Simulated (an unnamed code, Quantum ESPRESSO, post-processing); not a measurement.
# Calculated records

**W chain with one bond drawn out by 0.3 Å: ballistic transmission**

The cell holds 14 atoms: 14 W. Cell: a = 7.500 Å, b = 7.500 Å, c = 31.800 Å, α = 90.0°, β = 90.0°, γ = 90.0°. Regions: left lead, 7 atoms (7 W); right lead, 7 atoms (7 W). Vacuum lies along a and b. The structure is stacked along c, and the current runs across the ab planes.

```yaml
method: plane-wave DFT, LDA, JTH PAW pseudopotentials (and 3 further levels or steps)
program: Quantum ESPRESSO 7.5, the unnamed code and post-processing
settings_of_one_run: cutoff 45 Ry, smearing, Marzari-Vanderbilt smearing, smearing width 0.01 Ry, SCF threshold 1.00e-7 Ry, jth-lda-2.0 potentials, 1×1×3 k-mesh, mpi ranks 4, pools 1, omp threads 1
notes: pwcond’s lead, cut out of the junction cell, has fewer channels than the unnamed code’s near 1.2 eV, so its T is in doubt there. The geometry is as built, not relaxed, and the leads are short. The chain ran without spin polarisation; chains of d metals can be magnetic. Spin-orbit coupling is left out; depending on the atoms that carry the levels of interest, it can split and shift them by tenths of an eV to an eV or more.
conductance_from_t_at_the_fermi_level_a_cell: 5.27 G₀
lead_channels_per_spin: 6.00
the_same_conductance_by_dft: 5.23 G₀
```

The junction conducts 5.27 G₀ a cell at the Fermi level (LDA, JTH PAW). At the Fermi level the junction passes 88 % of what the leads offer.

Wall times in the study that this comes from, which may hold more runs than are used here (LDA, W, 14 atoms), on shared hosts:

| program | run | k-mesh | cutoff | hardware | wall time |
| --- | --- | --- | --- | --- | --- |
| unnamed code | SCF and transmission | 1×1×4 | 420 eV | 4 threads of Arm Neoverse V2 | 49 s |

Each time is that of one step. Some steps read the files of earlier runs, which need not all be listed here.

[Logs are printed without paths, hosts, clocks, repeated set-up lines and the standing remarks that a program may print on its own settings, such as how far it seeks lower states.]

[Hosts, paths, dates, database ids (printed as entryN), source tags and the programs' standing remarks are cut or masked in the printed files.]

[Maps of the electrostatic potential energy from the unnamed code leave out the sawtooth potential of an applied field or a dipole correction, so their vacuum need not be flat; planar profiles and work functions include it.]
